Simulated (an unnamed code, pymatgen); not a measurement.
# What does YbB look like in a diffractometer?

Space group Cmcm (no. 63), a = 3.5205 Å, b = 12.9369 Å, c = 3.1671 Å.

| site | atom | x | y | z |
| --- | --- | --- | --- | --- |
| 4c | Yb | 0 | 0.1300 | 3/4 |
| 4c | B | 0 | 0.4812 | 3/4 |

The structure is made up (other elements in a known structure type) and was relaxed with DFT (PBE) in that symmetry; it need not be stable.

Predict the lines for neutrons of λ = 2.41 Å (absorption by B left out), 5° to 80° (lines of intensity 0.5 or more), with isotropic B of 0.58 Å² (Yb) and 1.22 Å² (B).

```csv
2θ (°),d (Å),I,hkl
21.473,6.4684,24.0,020
41.554,3.3969,8.0,110
43.749,3.2342,19.5,040
50.128,2.8445,64.8,021
52.445,2.7271,100.0,130
62.689,2.3165,66.9,111
64.351,2.2628,5.2,041
67.955,2.1561,6.1,060
70.617,2.0849,39.9,150
71.337,2.0666,55.5,131
```

The strongest lines are 130 at 52.45°, 111 at 62.69° and 021 at 50.13°. These are simulated lines (pymatgen; kinematic powder neutron diffraction, constant wavelength, bound coherent scattering lengths of natural elements, Lorentz factor 1/(sin² θ cos θ), nuclear scattering alone).

Intensity goes as |F|² × multiplicity × Lorentz factor, with F = Σ b exp(−B s²) × Σ exp 2πi(hx + ky + lz) over the elements, s = sin θ/λ (b in fm):

| hkl | s (Å⁻¹) | Yb: b·T × phase sum | B: b·T × phase sum | abs F | m | L | I |
| --- | --- | --- | --- | --- | --- | --- | --- |
| 130 | 0.183 | 12.19 × (-3.08) | 5.09 × (-3.75) | 56.7 | 4 | 5.7 | 100.0 |
| 021 | 0.176 | 12.21 × (3.99) | 5.10 × (-0.94) | 44.0 | 4 | 6.2 | 64.8 |
| 041 | 0.221 | 12.08 × (-0.50) | 4.99 × (-1.82) | 15.2 | 4 | 4.2 | 5.2 |

For 130, |F| is 82 % of what all atoms in phase would give; for 041 it is 22 %.

What the underlying runs cost (YbB), all on 4 threads of Arm Neoverse N1, shared host:

| program | run | level | atoms | k-mesh | cutoff | wall time |
| --- | --- | --- | --- | --- | --- | --- |
| pymatgen | neutron powder pattern | – | – | – | – | 2.1 s |
| unnamed code | cell relaxation | PBE, spin-polarised | 4 | 8×8×7 | 420 eV | 4.6 min |

[Logs are printed without paths, hosts, clocks, repeated set-up lines and the standing remarks that a program may print on its own settings, such as how far it seeks lower states.]

[A formula made up here can match a known compound.]
